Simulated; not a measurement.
# Calculated records

**Random rock-salt (Hf, Nb, Zr, Ti)C solid solution (64 atoms): cost and accuracy of settings**

The cell holds 64 atoms: 10 Ti, 32 C, 7 Zr, 8 Nb and 7 Hf. Its edges and angles: a = 9.028 Å, b = 9.028 Å, c = 9.028 Å, α = 90.0°, β = 90.0°, γ = 90.0°. It derives from HfC and ZrC, NbC and TiC. rock-salt lattice (a = 4.514 A, the mean of the end members), 2 x 2 x 2 cells, metal sites filled at random with 7 Hf, 8 Nb, 7 Zr, 10 Ti; not relaxed, displaced by a Gaussian of 0.02 A.

| Quantity | Value |
| --- | --- |
| method | Kohn-Sham DFT, PBE, PAW (set soft_2), plane waves (and 3 further levels or steps) |
| program | unnamed code |
| settings of one run | cutoff 420 eV, 2×2×2 k-mesh, Gaussian occupations, smearing width 0.025 eV, threads 4, repeats 1×1×1 |
| cost | 7 runs, 18 min in all on 4 threads of Arm Neoverse V2, shared host (the runs of this entry) |
| notes | The geometry was built by rule, was displaced at random and isn’t relaxed at this level: its force components are 0.53 eV/Å r.m.s. The host structure and its lattice constant were typed by rule, without a check against the phase diagram. Spin–orbit coupling is left out, which matters for the levels of the heavy elements. |
| free energy per atom | -3262.9493 eV/atom |
| density | 7.886 g/cm³ |
| pressure | 3.661 GPa |
| r.m.s. force component | 0.5325 eV/Å |
| wall time of the 7 DFT runs | 18 min |

No finished run tests a higher cutoff or a denser k-mesh on its own, so convergence there is open, and in a cell without a clear gap sampling can be the largest error. Of the numerical variants, cutoff 350 eV (0.63 %) stays within 1 % of the reference; cutoff 300 eV (3.6 %) and Γ point alone (19 %) lie over 1 %. Among the changes of functional, dispersion, potentials or spin set against this reference, functional LDA moves the forces most, by 33 meV/Å r.m.s. (6.1 %).

[Hosts, paths, dates, database ids (printed as entryN), source tags and the programs' standing remarks are cut or masked in the printed files.]
